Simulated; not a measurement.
**Cr2NO2 MXene monolayer in a perpendicular field**

What dipole does a perpendicular field induce in the Cr2NO2 MXene monolayer? A positive field points along +c.

Method: plane-wave DFT, PBE-D3(BJ), built-in PAW.

Most raw output is cut from this account.

In doubt: warnings of the run leave room for a lower electronic state (step 2), so energies may not be the lowest and differences between runs may mislead.

## (1) The structure

The cell holds 5 atoms: 2 O, 2 Cr and 1 N. Its edges and angles: a = 2.764 Å, b = 2.764 Å, c = 39.583 Å, α = 90.0°, β = 90.0°, γ = 120.0°. Vacuum lies along c.

## (2) Relaxation

The starting cell is a guess, so the in-plane lattice and the atoms are relaxed first, with the slab cut off from its images along the normal.

input.yaml

```yaml
crystal:
  lattice:
    - [2.764476, 0.0, 0.0]
    - [-1.382238, 2.3941064442, 0.0]
    - [0.0, 0.0, 39.5834605781]
  atoms:
    - { symbol: O, position: [0.3333333333, 0.6666666667, 0.4458933035] }
    - { symbol: Cr, position: [0.6666666667, 0.3333333333, 0.4724433245], spin: 2.0 }
    - { symbol: "N", position: [0.0, 0.0, 0.5] }
    - { symbol: Cr, position: [0.3333333333, 0.6666666667, 0.5275566755], spin: 2.0 }
    - { symbol: O, position: [0.6666666667, 0.3333333333, 0.5541066965] }
  periodic: [true, true, false]
magnetization:
  spin_polarized: true
kpoints:
  mp_grid: { grid: [12, 12, 1] }
hamiltonian:
  xc: pbe
  dispersion: d3bj
scf:
  occupations: { method: fermi_dirac, width: 0.05 }
  convergence: { dr2_threshold: 1.0e-09 }
relax:
  f_tol: 0.004
  max_steps: 90
  cell: {}
output:
  write_potential: true
  write_density: true
  volumetric_format: npy
```

Started as:

```sh
$ dft run input.yaml --threads 2 --pin off --max-ram 3072MiB --backend cpu --events-out ev --progress --plain --runs-dir out
```

It took 87 s on 2 threads of Intel Xeon 6975P-C (Granite Rapids), shared host; peak memory 0.78 GiB.

Relaxation path:

```
step  energy less that of the first step (eV)  largest force component (eV/Å)  volume (Å³)
   1                                   0.0000                          2.3839       261.98
   2                                  -0.2967                          2.3581       271.34
   3                                  -0.8657                          0.6444       292.33
   4                                  -0.9231                          0.2810       292.74
   5                                  -0.9301                          0.0991       291.00
   6                                  -0.9310                          0.0130       290.63
   7                                  -0.9311                          0.0022       290.43
  8*                                  -0.9796                          0.0051       290.43
   9                                  -0.9804                          0.0060       292.55
  10                                  -0.9802                          0.0005       292.87
 11*                                  -0.9822                          0.0007       292.87
```

Relaxation steps marked * repeat the geometry before them on a plane-wave basis chosen anew for their cell, so energy and pressure can jump there.

Forces are held to the 12 operations that the run works with; a distortion that breaks them can't arise in this run.

```
cell as run  before  after  change
      a (Å)   2.764  2.923  +5.7 %
      b (Å)   2.764  2.923  +5.7 %
```

The atoms that moved most (Å, along periodic axes as changes of fractional coordinates times the final cell, across vacuum about the mean position):

```
atom     dx     dy      dz  length
 Cr2  0.000  0.000  -0.177   0.177
 Cr4  0.000  0.000   0.177   0.177
  O5  0.000  0.000  -0.007   0.007
  O1  0.000  0.000   0.007   0.007
```

The relaxed structure:

```xyz
5
Lattice="2.9229 0.0000 0.0000 -1.4615 2.5313 0.0000 0.0000 0.0000 39.5835" Properties=species:S:1:pos:R:3
O     0.0000    1.6875   17.6566
Cr    1.4615    0.8438   18.5237
N     0.0000    0.0000   19.7917
Cr    0.0000    1.6875   21.0598
O     1.4615    0.8438   21.9269
```

Numbers from this step:

- energy at zero smearing: -8276.5012 eV
- total moment: 5.000 μB
- site moments: -0.01455, 2.029, -0.02232, 2.029, -0.01455 μB

Site moment by atom:

```
atom  site moment (μB)
  O1             -0.01
 Cr2              2.03
  N3             -0.02
 Cr4              2.03
  O5             -0.01
```

The lattice constant a goes from 2.764 to 2.923 Å.

## (3) Single point, field 0

A sawtooth potential applies the field, turning back in the middle of the vacuum. With the dipole correction the typed value is the field outside the slab. The induced dipole is small, so the SCF threshold is tight.

The cell differs from the one that the last finished run ended in (c 39.583 → 22.270 Å).

input.yaml

```yaml
crystal:
  lattice:
    - [2.9229208085, 0.0, 0.0]
    - [-1.4614604043, 2.5313236734, 0.0]
    - [0.0, 0.0, 22.2702713887]
  atoms:
    - { symbol: O, position: [0.3333333333, 0.6666666667, 0.4041261933], spin: -0.01 }
    - { symbol: Cr, position: [0.6666666667, 0.3333333333, 0.4430601684], spin: 2.03 }
    - { symbol: "N", position: [0.0, 0.0, 0.5], spin: -0.02 }
    - { symbol: Cr, position: [0.3333333333, 0.6666666667, 0.5569398316], spin: 2.03 }
    - { symbol: O, position: [0.6666666667, 0.3333333333, 0.5958738067], spin: -0.01 }
magnetization:
  spin_polarized: true
kpoints:
  mp_grid: { grid: [18, 18, 1] }
  band_path:
    path: [[0, 0, 0], [0.5, 0, 0], [0.33333333, 0.33333333, 0], [0, 0, 0]]
    npoints: 16
hamiltonian:
  xc: pbe
  dispersion: d3bj
scf:
  occupations: { method: fermi_dirac, width: 0.02585 }
  convergence: { dr2_threshold: 1.0e-10 }
efield:
  axis: 3
  dipole_correction: true
  ramp_position: 0.97
  ramp_width: 0.06
  amplitude: 0
output:
  dos: { projected: true, e_range: [-6, 5] }
  write_potential: true
  write_density: true
  volumetric_format: npy
  elf: true
```

Elapsed: 29 s, on 2 threads; peak memory 0.72 GiB; 57 s of CPU time.

This step gave:

```
energy at zero smearing   : -8276.5023 eV
site moments              : -0.01708, 2.031, -0.02312, 2.031, -0.01708 μB
work function, upper face : 6.119 eV
dipole along the normal   : 1.07e-6 e·Å
```

Running mean over a fixed 2.5 Å (it still follows the layers) of the planar mean; the ramp of the sawtooth is left out. Electron's electrostatic potential energy less the Fermi level against z:

z (Å), electron's electrostatic potential energy less the Fermi level (eV) and a bar from the least value:
```
      3.0        6.1 ##############################
      3.5        6.1 ##############################
      4.0        6.1 ##############################
      4.5        6.1 ##############################
      5.0        6.1 ##############################
      5.5        6.1 ##############################
      6.0        6.1 ##############################
      6.5        6.1 ##############################
      7.0        5.9 ##############################
      7.5        4.7 ###########################
      8.0        1.7 ######################
      8.5       -2.2 ###############
      9.0       -5.9 ########
      9.5       -8.6 ###
     10.0      -10.4 
     10.5      -10.1 #
     11.0       -9.5 ##
     11.5       -9.6 #
     12.0      -10.5 
     12.5       -9.7 #
     13.0       -7.5 #####
     13.5       -4.3 ###########
     14.0       -0.4 ##################
     14.5        3.3 #########################
     15.0        5.5 #############################
     15.5        6.0 ##############################
     16.0        6.1 ##############################
     16.5        6.1 ##############################
     17.0        6.1 ##############################
     17.5        6.1 ##############################
     18.0        6.1 ##############################
     18.5        6.1 ##############################
     19.0        6.1 ##############################
```

The density of states has structure finer than the step of the table below, so its rows give means over 0.2 eV, whole bins alone (the curve runs from -6 to 1.99 eV). Peaks (eV: height): total -5.64: 11.2, -5.28: 12.6, -4.76: 13.0, -4.68: 10.4, -1.29: 10.7, 1.61: 11.7, 1.83: 11.3; up -5.28: 7.37, -4.68: 7.81, -3.22: 5.57, -1.29: 10.7, -0.82: 8.46, -0.71: 10.1, 1.50: 8.56; down -5.67: 8.94, -5.26: 5.96, -4.76: 9.94, -4.46: 7.46, 0.89: 5.63, 1.61: 8.81, 1.83: 8.50.

The density of states by energy, zero at the Fermi level; means over each step; values in states/eV a cell:

```
energy (eV)   total      up     down
       -5.8    4.21    1.74     2.47
       -5.6    6.28    1.73     4.56
       -5.4    3.70    2.63     1.06
       -5.2    5.91    4.10     1.81
       -5.0    4.01    1.49     2.52
       -4.8    7.45    2.31     5.14
       -4.6    4.36    2.49     1.88
       -4.4    4.11   0.653     3.46
       -4.2    3.05    1.85     1.21
       -4.0    2.12    1.59    0.535
       -3.8    2.51    1.65    0.866
       -3.6    3.12    1.68     1.43
       -3.4    5.13    2.01     3.13
       -3.2    4.31    2.43     1.88
       -3.0    3.20   0.656     2.54
       -2.8    1.55   0.515     1.03
       -2.6    1.16   0.443    0.714
       -2.4    1.01   0.395    0.611
       -2.2    1.23   0.474    0.752
       -2.0    1.46   0.725    0.734
       -1.8   0.404  0.0133    0.390
       -1.6   0.419   0.281    0.139
       -1.4    1.98    1.97  0.00409
       -1.2    3.39    3.39        0
       -1.0    2.35    2.35        0
       -0.8    5.87    5.87        0
       -0.6    3.70    3.70        0
       -0.4    2.46    2.46        0
       -0.2    3.27    3.27        0
        0.0    3.17    3.17        0
        0.2    2.73    2.73        0
        0.4   0.774   0.774        0
        0.6  0.0566       0   0.0566
        0.8    2.13       0     2.13
        1.0    2.65       0     2.65
        1.2   0.435       0    0.435
        1.4    1.95    1.12    0.825
        1.6    7.43    3.01     4.42
        1.8    6.92    2.23     4.68
```

Projected DOS per atom over height of the atomic layer and energy from the Fermi level. Layers: O Cr N Cr O from below.

Ten even steps from '_' (0.03 states/eV) to '@' (2.59 states/eV), each cell a mean:
```
..@@__@@..
__++__++__
__::__::__
__..__..__
__..__..__
..--..--..
__--..--__
__##__##__
__==__==__
__::__::__
__________
____..____
____..____
..__--__..
--..++..--
--..--..--
::......::
++..__..++
##--::--##
==--::--==
==--::--==
==::==::==
```
Columns: height of the atomic layer (Å) from 9 to 13.3 (not evenly spaced); rows upwards: energy from the Fermi level (eV) from -5.96 to 1.96.

Projected DOS per atom, spin up over height of the atomic layer and energy from the Fermi level. Layers: O Cr N Cr O from below.

Ten even steps from '_' (0.00 states/eV) to '@' (1.96 states/eV), each cell a mean:
```
..--__--..
..--__--..
__________
__________
__..__..__
..++::++..
__++..++__
..@@..@@..
__++__++__
__--__--__
__________
__________
__________
__________
::..--..::
::..::..::
..........
..______..
==..__..==
--::..::--
::::..::::
::......::
```
Columns: height of the atomic layer (Å) from 9 to 13.3 (not evenly spaced); rows upwards: energy from the Fermi level (eV) from -5.96 to 1.96.

Projected DOS per atom, spin down over height of the atomic layer and energy from the Fermi level. Layers: O Cr N Cr O from below.

Values in states/eV, 22 rows by 5 columns, each cell a mean:
```
0.12 1.81 0.11 1.81 0.12
0.04 0.89 0.06 0.89 0.04
0.06 0.68 0.07 0.68 0.06
0.10 0.54 0.04 0.54 0.10
0.00 0.00 0.00 0.00 0.00
0.00 0.00 0.00 0.00 0.00
0.00 0.00 0.00 0.00 0.00
0.00 0.00 0.00 0.00 0.00
0.00 0.00 0.00 0.00 0.00
0.01 0.00 0.03 0.00 0.01
0.10 0.02 0.23 0.02 0.10
0.14 0.04 0.32 0.04 0.14
0.12 0.06 0.32 0.06 0.12
0.41 0.13 0.84 0.13 0.41
0.54 0.18 0.76 0.18 0.54
0.42 0.16 0.39 0.16 0.42
0.19 0.07 0.14 0.07 0.19
1.10 0.21 0.14 0.21 1.10
1.11 0.54 0.48 0.54 1.11
0.59 0.32 0.28 0.32 0.59
0.67 0.27 0.31 0.27 0.67
0.72 0.30 0.77 0.30 0.72
```
Columns: height of the atomic layer (Å) from 9 to 13.3 (not evenly spaced); rows upwards: energy from the Fermi level (eV) from -5.96 to 1.96.

Deep bands are left out, so band numbers here count from the lowest band kept and differ from the log's. Electronic bands along the path, in eV, zero at the Fermi level; # counts the bands kept:

```
  point  up #12  up #13  up #14  up #15  down #8  down #10  down #11  down #12
      Γ   -1.17   -1.17   -0.31    0.41    -1.48      0.91      0.91      1.61
halfway   -0.69   -0.22   -0.07    0.35    -2.61      0.84      1.55      1.76
      M   -0.70   -0.70   -0.52   -0.11    -3.02      0.69      1.68      2.14
halfway   -0.83   -0.54   -0.11   -0.09    -3.42      1.03      1.59      1.81
      K   -1.06   -0.37    0.08    0.08    -3.33      1.13      1.60      1.60
halfway   -0.54   -0.45    0.01    0.23    -3.19      0.90      1.81      1.83
      Γ   -1.17   -1.17   -0.31    0.41    -1.48      0.91      0.91      1.61
```

Spin density in the ca plane at fractional y = 0.333, with atoms of Cr and O within 0.2 Å of it.

Ten even steps from '0' (-0.1 e/Å³) to '9' (3.3 e/Å³), each cell a mean:
```
00000000000000000000000110000000000000000000
00000000000000000000003641000000000000000000
00000000000000000000014972000000000000000000
00000000000000000000002531000000000000000000
00000000000000000000000110000000000000000000
00000000000000000000000000000000000000000000
00000000000000000000000000000000000000000000
00000000000000000000000000000000000000000000
```
Columns run along c (16.0 Å, from fractional 0.06 to 0.78 of the cell), rows up along a (2.9 Å). Atoms in or near the plane, at fractional coordinates: Cr at (0.44, 0.67), O at (0.60, 0.67).

ELF in the ca plane at fractional y = 0.333, with atoms of Cr and O within 0.2 Å of it. It is the smooth field of the valence electrons, not physical close to the nuclei.

Ten even steps from '0' (0.00) to '9' (0.93), each cell a mean:
```
00000000000000001212431232125787520000000000
00000000000000000127984110147779741000000000
00000000000000000138995100157559852000000000
00000000000000000126873111147788741000000000
00000000000000012322321342114676420000000000
00000000000000024653113664111222100000000000
00000000000000125775214774122100000000000000
00000000000000024552113663111233100000000000
```
Columns run along c (16.0 Å, from fractional 0.11 to 0.83 of the cell), rows up along a (2.9 Å). Atoms in or near the plane, at fractional coordinates: Cr at (0.44, 0.67), O at (0.60, 0.67).

ELF of down spins in the ca plane at fractional y = 0.333, with atoms of Cr and O within 0.2 Å of it. It is the smooth field of the valence electrons, not physical close to the nuclei.

Ten even steps from '0' (0.00) to '9' (0.94), each cell a mean:
```
00000000000000002212431342025887520000000000
00000000000000000017984011157778741000000000
00000000000000000029995000167458742000000000
00000000000000000016983111147788741000000000
00000000000000012322321353014787420000000000
00000000000000025664114774100232100000000000
00000000000000135775225785110000000000000000
00000000000000024663113674101243100000000000
```
Columns run along c (16.0 Å, from fractional 0.11 to 0.83 of the cell), rows up along a (2.9 Å). Atoms in or near the plane, at fractional coordinates: Cr at (0.44, 0.67), O at (0.60, 0.67).

The work function of the upper face is 6.12 eV.

## (4) Single point, field 0.1 V/Å

input.yaml, as its differences from that of step 3:

```diff
@@ -29,5 +29,4 @@
   ramp_width: 0.06
-  amplitude: 0
+  amplitude: 0.1
 output:
-  dos: { projected: true, e_range: [-6, 5] }
   write_potential: true
@@ -35,2 +34 @@
   volumetric_format: npy
-  elf: true
```

Run time: 28 s. Hardware: 2 threads; peak memory 0.72 GiB.

The dipole is 0.0222 e·Å.

## (5) Atoms held, field -0.1 V/Å

input.yaml, as its differences from that of step 4:

```diff
@@ -29,3 +29,3 @@
   ramp_width: 0.06
-  amplitude: 0.1
+  amplitude: -0.1
 output:
```

Elapsed: 29 s, on 2 threads; peak memory 0.71 GiB; 56 s of CPU time.

The dipole is -0.0222 e·Å.

## (6) Response, atoms held

This step: plane-wave DFT, PBE-D3(BJ), built-in PAW; response to a field along the normal, atoms held.

The dipoles give the slope, and the difference of two potentials shows where the field is screened.

Numbers from this step:

| Property | Result |
| --- | --- |
| equivalent conductor thickness p/(ε₀AE) | 5.418 Å |
| distance between the outer atoms | 4.270 Å |

Table of dipole of the cell by applied field:

```
applied field (V/Å)  dipole of the cell (e·Å)
            -0.1000                   -0.0222
             0.0000                    1.1e-6
             0.1000                    0.0222
```

The total moment stays at 5 μB for applied field from -0.1 to 0.1 V/Å.

Local field over the applied field, running mean. From the potentials at -0.1 and 0.1 V/Å; running mean over 2.5 Å. Local field over applied field against z:

```
z (Å)  local field over applied field
 4.01                           1.000
 4.45                           1.000
 4.75                           1.000
 5.20                           0.999
 5.49                           0.998
 5.94                           0.994
 6.38                           0.982
 6.68                           0.964
 7.13                           0.903
 7.42                           0.834
 7.87                           0.698
 8.31                           0.541
 8.61                           0.431
 9.06                           0.273
 9.35                           0.182
 9.80                          0.0849
10.24                          0.0356
10.54                          0.0169
10.99                         0.00753
11.28                         0.00753
11.73                          0.0169
12.03                          0.0356
12.47                          0.0849
12.92                           0.182
13.21                           0.273
13.66                           0.431
13.96                           0.541
14.40                           0.698
14.85                           0.834
15.14                           0.903
15.59                           0.964
15.89                           0.982
16.33                           0.994
16.78                           0.998
17.07                           0.999
17.52                           1.000
17.82                           1.000
18.26                           1.000
```

Electrons, planar mean, per unit field. Induced electron density against z:

z (Å), induced electron density (e/Å³ per V/Å) and a bar from the least value:
```
      4.5    0.00000 ###############
      5.0    0.00000 ###############
      5.5    0.00001 ###############
      6.0    0.00002 ###############
      6.5    0.00009 ###############
      7.0    0.00032 ################
      7.5    0.00105 ###################
      8.0    0.00279 ##########################
      8.5    0.00388 ##############################
      9.0    0.00139 ####################
      9.5    0.00081 ##################
     10.0    0.00029 ################
     10.5    0.00016 ################
     11.0   -0.00009 ###############
     11.5    0.00005 ###############
     12.0   -0.00002 ###############
     12.5   -0.00045 #############
     13.0   -0.00192 #######
     13.5   -0.00227 ######
     14.0   -0.00384 
     14.5   -0.00185 ########
     15.0   -0.00062 #############
     15.5   -0.00018 ##############
     16.0   -0.00005 ###############
     16.5   -0.00001 ###############
     17.0    0.00000 ###############
     17.5    0.00000 ###############
     18.0    0.00000 ###############
```

By hand: between -0.1 and 0.1 V/Å the dipole changes by 0.04431 e·Å, a slope of 0.2215 e·Å²/V. A perfect conductor of thickness t has p = ε₀AEt, so t = 180.95 × 0.2215 / 7.399 = 5.42 Å (e/ε₀ = 180.95 V·Å, A in Å²).

The induced dipole is that of a conductor 5.42 Å thick.

## (7) Outcome

```yaml
gap_without_field: none
work_function_upper_face: 6.12 eV
equivalent_conductor_thickness_atoms_held: 5.42 Å
```

**Reading.** The induced dipole equals that of a perfect conductor 5.42 Å thick, while the outer atoms lie 4.27 Å apart. There is no gap over 0.03 eV, with or without the field. For an open d or f shell that can be the fault of a semilocal functional without a Hubbard term. The program found another magnetic order that lies lower in at least one run, so the order shown is not the ground state. The program flags that a lower electronic or magnetic state may exist in some of these runs, so differences between them are in doubt. The MXene's terminations sit over the metal atoms of its far layer; the site over carbon or nitrogen, which some compounds prefer, was not run.

[Logs are printed without paths, hosts, clocks, repeated set-up lines and the standing remarks that a program may print on its own settings, such as how far it seeks lower states.]

[Hosts, paths, dates, database ids (printed as entryN), source tags and the programs' standing remarks are cut or masked in the printed files.]

[Maps of the electrostatic potential energy from the program leave out the sawtooth potential of an applied field or a dipole correction, so their vacuum need not be flat; planar profiles and work functions include it.]

[The density of states shown here was stored with 400 of the rows of the run's finer table, so its peaks can read low, often by over a quarter, or be missed, and its means over a window can be off by a tenth or more.]
